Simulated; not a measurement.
**F on Pt(111): change of the work function**

Wanted: Δφ(θ) for F/Pt(111), starting from the fcc site.

Method: plane-wave DFT, PBE, built-in PAW (set soft_1); PAW set soft_1.

This is a report of a sequence of runs, with most program output left out.

**1. The structure**

The cell holds 4 atoms: 4 Pt. Its edges and angles: a = 2.772 Å, b = 2.772 Å, c = 24.790 Å, α = 90.0°, β = 90.0°, γ = 60.0°. Vacuum lies along c.

**2. The clean slab**

The bare slab comes first, as the zero from which every change is counted. The two lowest layers are held at bulk places and the upper ones relax. The dipole correction removes the false field that a one-sided slab makes across the periodic vacuum, so each face gets a flat vacuum level of its own.

Contents of input.yaml:

```yaml
crystal:
  lattice:
    - [2.7718585823, 0.0, 0.0]
    - [1.3859292911, 2.4004999479, 0.0]
    - [0.0, 0.0, 24.7896391657]
  atoms:
    - { symbol: Pt, position: [0.0, 0.0, 0.3630549013] }
    - { symbol: Pt, position: [0.3333333333, 0.3333333333, 0.4543516338] }
    - { symbol: Pt, position: [0.6666666667, 0.6666666667, 0.5456483662] }
    - { symbol: Pt, position: [0.0, 0.0, 0.6369450987] }
kpoints:
  mp_grid: { grid: [12, 12, 1] }
hamiltonian:
  xc: pbe
  pseudopotentials: { kind: paw, paw: { folder: soft_1 } }
scf:
  occupations: { method: fermi_dirac, width: 0.1 }
  convergence: { dr2_threshold: 1.0e-08 }
efield:
  axis: 3
  dipole_correction: true
  ramp_position: 0.97
  ramp_width: 0.06
relax:
  f_tol: 0.02
  max_steps: 60
  constraints: [{ sites: [0, 1] }]
output:
  write_potential: true
  write_density: true
  volumetric_format: npy
```

On the command line:

```console
> dft run input.yaml --threads 4 --pin off --max-ram 16384MiB --backend cpu --events-out ev --progress --plain --runs-dir out
```

The job ended after 17 s (4 threads of Arm Neoverse V1, shared host; peak memory 0.48 GiB; 67 s of CPU time).

Relaxation path:

```
step  energy less that of the first step (eV)  largest force component (eV/Å)
   1                                   0.0000                          0.4865
   2                                  -0.0111                          0.3318
   3                                  -0.0222                          0.0715
   4                                  -0.0226                          0.0003
```

Forces are held to the 6 operations that the run works with; a distortion that breaks them can't arise in this run.

The atoms that moved most (Å):

```
atom     dx     dy     dz  length
 Pt4  0.000  0.000  0.115   0.115
 Pt3  0.000  0.000  0.043   0.043
```

Final coordinates:

```xyz
4
Lattice="2.7719 0.0000 0.0000 1.3859 2.4005 0.0000 0.0000 0.0000 24.7896" Properties=species:S:1:pos:R:3
Pt    0.0000    0.0000    9.0000
Pt    1.3859    0.8002   11.2632
Pt    2.7719    1.6003   13.5697
Pt    0.0000    0.0000   15.9049
```

This step gave:

```
energy at zero smearing        : -50097.6712 eV
work function, upper face      : 5.704 eV
work function, lower face      : 5.672 eV
dipole along the normal        : -0.001156 e·Å
step between the vacuum levels : 0.03144 eV
```

Running mean over 2.263 Å of the planar mean; the ramp of the sawtooth is left out. The electron's electrostatic potential energy less the Fermi level by z:

```
z (Å)  electron's electrostatic potential energy less the Fermi level (eV)
    4                                                                 5.67
    5                                                                 5.67
    6                                                                 5.61
    7                                                                 4.60
    8                                                                -4.87
    9                                                                -11.5
   10                                                                -12.0
   11                                                                -12.1
   12                                                                -11.7
   13                                                                -11.8
   14                                                                -11.7
   15                                                                -11.1
   16                                                                -11.2
   17                                                                -3.62
   18                                                                 4.90
   19                                                                 5.66
   20                                                                 5.70
   21                                                                 5.70
```

The relaxation took 4 steps and lowered the energy by 0.023 eV; the largest force on the free atoms ends at 3.4e-4 eV/Å.

The work function of the upper face is 5.70 eV.

**3. Adsorbate added, k-mesh 4×4×1, coverage 0.111 ML**

System of this step: Pt36F (F/Pt(111)). The cell holds 37 atoms: 36 Pt and 1 F. Its edges and angles: a = 8.316 Å, b = 8.316 Å, c = 26.084 Å, α = 90.0°, β = 90.0°, γ = 60.0°. Vacuum lies along c.

The clean slab as it ended is repeated in the plane and the adsorbate is set on one face; the cell's size fixes the coverage, and the k-mesh shrinks with it to keep the sampling density about even. Adsorbate and upper layers relax, since the dipole depends on the height.

Contents of input.yaml:

```yaml
crystal:
  lattice:
    - [8.3155757468, 1.0e-10, 0.0]
    - [4.1577878733, 7.2014998438, 0.0]
    - [0.0, 0.0, 26.0841810294]
  atoms:
    - { symbol: Pt, position: [0.0, 0.0, 0.3450367098] }
    - { symbol: Pt, position: [0.1111111111, 0.1111111111, 0.4318024416] }
    - { symbol: Pt, position: [0.2222222222, 0.2222222222, 0.5202269161] }
    - { symbol: Pt, position: [0.0, 0.0, 0.6097530974] }
    - { symbol: Pt, position: [0.0, 0.3333333333, 0.3450367098] }
    - { symbol: Pt, position: [0.1111111111, 0.4444444444, 0.4318024416] }
    - { symbol: Pt, position: [0.2222222222, 0.5555555556, 0.5202269161] }
    - { symbol: Pt, position: [0.0, 0.3333333333, 0.6097530974] }
    - { symbol: Pt, position: [0.0, 0.6666666667, 0.3450367098] }
    - { symbol: Pt, position: [0.1111111111, 0.7777777778, 0.4318024416] }
    - { symbol: Pt, position: [0.2222222222, 0.8888888889, 0.5202269161] }
    - { symbol: Pt, position: [0.0, 0.6666666667, 0.6097530974] }
    - { symbol: Pt, position: [0.3333333333, 0.0, 0.3450367098] }
    - { symbol: Pt, position: [0.4444444444, 0.1111111111, 0.4318024416] }
    - { symbol: Pt, position: [0.5555555556, 0.2222222222, 0.5202269161] }
    - { symbol: Pt, position: [0.3333333333, 0.0, 0.6097530974] }
    - { symbol: Pt, position: [0.3333333333, 0.3333333333, 0.3450367098] }
    - { symbol: Pt, position: [0.4444444444, 0.4444444444, 0.4318024416] }
    - { symbol: Pt, position: [0.5555555556, 0.5555555556, 0.5202269161] }
    - { symbol: Pt, position: [0.3333333333, 0.3333333333, 0.6097530974] }
    - { symbol: Pt, position: [0.3333333333, 0.6666666667, 0.3450367098] }
    - { symbol: Pt, position: [0.4444444444, 0.7777777778, 0.4318024416] }
    - { symbol: Pt, position: [0.5555555556, 0.8888888889, 0.5202269161] }
    - { symbol: Pt, position: [0.3333333333, 0.6666666667, 0.6097530974] }
    - { symbol: Pt, position: [0.6666666667, 0.0, 0.3450367098] }
    - { symbol: Pt, position: [0.7777777778, 0.1111111111, 0.4318024416] }
    - { symbol: Pt, position: [0.8888888889, 0.2222222222, 0.5202269161] }
    - { symbol: Pt, position: [0.6666666667, 0.0, 0.6097530974] }
    - { symbol: Pt, position: [0.6666666667, 0.3333333333, 0.3450367098] }
    - { symbol: Pt, position: [0.7777777778, 0.4444444444, 0.4318024416] }
    - { symbol: Pt, position: [0.8888888889, 0.5555555556, 0.5202269161] }
    - { symbol: Pt, position: [0.6666666667, 0.3333333333, 0.6097530974] }
    - { symbol: Pt, position: [0.6666666667, 0.6666666667, 0.3450367098] }
    - { symbol: Pt, position: [0.7777777778, 0.7777777778, 0.4318024416] }
    - { symbol: Pt, position: [0.8888888889, 0.8888888889, 0.5202269161] }
    - { symbol: Pt, position: [0.6666666667, 0.6666666667, 0.6097530974] }
    - { symbol: F, position: [0.1111111111, 0.1111111111, 0.6549632902] }
kpoints:
  mp_grid: { grid: [4, 4, 1] }
hamiltonian:
  xc: pbe
  pseudopotentials: { kind: paw, paw: { folder: soft_1 } }
scf:
  occupations: { method: fermi_dirac, width: 0.1 }
  convergence: { dr2_threshold: 1.0e-08 }
efield:
  axis: 3
  dipole_correction: true
  ramp_position: 0.97
  ramp_width: 0.06
relax:
  f_tol: 0.02
  max_steps: 60
  constraints:
    - { sites: [0, 1, 4, 5, 8, 9, 12, 13, 16, 17, 20, 21, 24, 25, 28, 29, 32, 33] }
output:
  write_potential: true
  write_density: true
  volumetric_format: npy
```

The job ended after 16 min (4 threads; peak memory 10 GiB).

This run has no spin polarisation although its electron count is odd.

The steps of the relaxation:

```
step  energy less that of the first step (eV)  largest force component (eV/Å)
   1                                   0.0000                          6.1241
   2                                  -1.1238                          2.0963
   3                                  -1.5074                          0.8969
   4                                  -1.6075                          0.0933
   5                                  -1.6104                          0.0214
   6                                  -1.6106                          0.0037
```

Forces are held to the 6 operations that the run works with; a distortion that breaks them can't arise in this run.

The atoms that moved most (Å):

```
atom      dx      dy      dz  length
 F37   0.000   0.000   0.471   0.471
Pt16   0.054  -0.031  -0.030   0.069
 Pt4  -0.054  -0.031  -0.030   0.069
 Pt8   0.000   0.062  -0.030   0.069
Pt35   0.006   0.004   0.027   0.028
Pt23  -0.006   0.004   0.027   0.028
Pt31   0.000  -0.007   0.027   0.028
Pt12   0.004  -0.002   0.026   0.026
```

Final coordinates:

```
Pt F
1.0
     8.31558    0.00000    0.00000
     4.15779    7.20150    0.00000
     0.00000    0.00000   26.08418
Pt F
36 1
Direct
  0.00000 0.00000 0.34504
  0.11111 0.11111 0.43180
  0.22221 0.22221 0.51959
  0.99569 0.99569 0.60860
  0.00000 0.33333 0.34504
  0.11111 0.44444 0.43180
  0.22171 0.55581 0.51985
  0.99569 0.34196 0.60860
  0.00000 0.66667 0.34504
  0.11111 0.77778 0.43180
  0.22221 0.88891 0.51959
  0.00066 0.66634 0.61073
  0.33333 0.00000 0.34504
  0.44444 0.11111 0.43180
  0.55581 0.22171 0.51985
  0.34196 0.99569 0.60860
  0.33333 0.33333 0.34504
  0.44444 0.44444 0.43180
  0.55581 0.55581 0.51985
  0.33417 0.33417 0.60893
  0.33333 0.66667 0.34504
  0.44444 0.77778 0.43180
  0.55457 0.88938 0.52126
  0.33417 0.66500 0.60893
  0.66667 0.00000 0.34504
  0.77778 0.11111 0.43180
  0.88891 0.22221 0.51959
  0.66634 0.00066 0.61073
  0.66667 0.33333 0.34504
  0.77778 0.44444 0.43180
  0.88938 0.55457 0.52126
  0.66500 0.33417 0.60893
  0.66667 0.66667 0.34504
  0.77778 0.77778 0.43180
  0.88938 0.88938 0.52126
  0.66634 0.66634 0.61073
  0.11111 0.11111 0.67301
```

Numbers from this step:

* energy at zero smearing: -451686.0694 eV
* work function, upper face: 6.075 eV
* work function, lower face: 5.686 eV
* dipole along the normal: -0.1287 e·Å
* step between the vacuum levels: 0.3889 eV

Running mean over 2.263 Å of the planar mean; the ramp of the sawtooth is left out. Table of electron's electrostatic potential energy less the Fermi level by z:

z (Å), electron's electrostatic potential energy less the Fermi level (eV) and a bar from the least value:
```
      3.5        5.7 #############################
      4.0        5.7 #############################
      4.5        5.7 #############################
      5.0        5.7 #############################
      5.5        5.7 #############################
      6.0        5.6 #############################
      6.5        5.4 #############################
      7.0        4.6 ############################
      7.5        1.2 ######################
      8.0       -4.9 ############
      8.5       -9.8 ####
      9.0      -11.5 #
      9.5      -11.8 
     10.0      -12.0 
     10.5      -12.0 
     11.0      -12.1 
     11.5      -12.0 
     12.0      -11.7 #
     12.5      -11.6 #
     13.0      -11.8 
     13.5      -12.0 
     14.0      -11.7 #
     14.5      -11.2 #
     15.0      -11.2 #
     15.5      -11.5 #
     16.0      -11.3 #
     16.5       -9.3 #####
     17.0       -3.9 ##############
     17.5        1.9 #######################
     18.0        4.7 ############################
     18.5        5.5 #############################
     19.0        5.9 ##############################
     19.5        6.1 ##############################
     20.0        6.1 ##############################
     20.5        6.1 ##############################
     21.0        6.1 ##############################
     21.5        6.1 ##############################
     22.0        6.1 ##############################
     22.5        6.1 ##############################
     23.0        6.1 ##############################
```

The relaxation took 6 steps and lowered the energy by 1.6 eV; the largest force on the free atoms ends at 0.0037 eV/Å.

The covered face has 6.08 eV, +0.37 eV against the clean one; the bare back face has moved by +0.01 eV, a measure of how thin the slab is.

(Part 1 of 2 ends here.)

[Logs are printed without paths, hosts, clocks, repeated set-up lines and the standing remarks that a program may print on its own settings, such as how far it seeks lower states.]

[Hosts, paths, dates, database ids (printed as entryN), source tags and the programs' standing remarks are cut or masked in the printed files.]

[Maps of the electrostatic potential energy from the program leave out the sawtooth potential of an applied field or a dipole correction, so their vacuum need not be flat; planar profiles and work functions include it.]
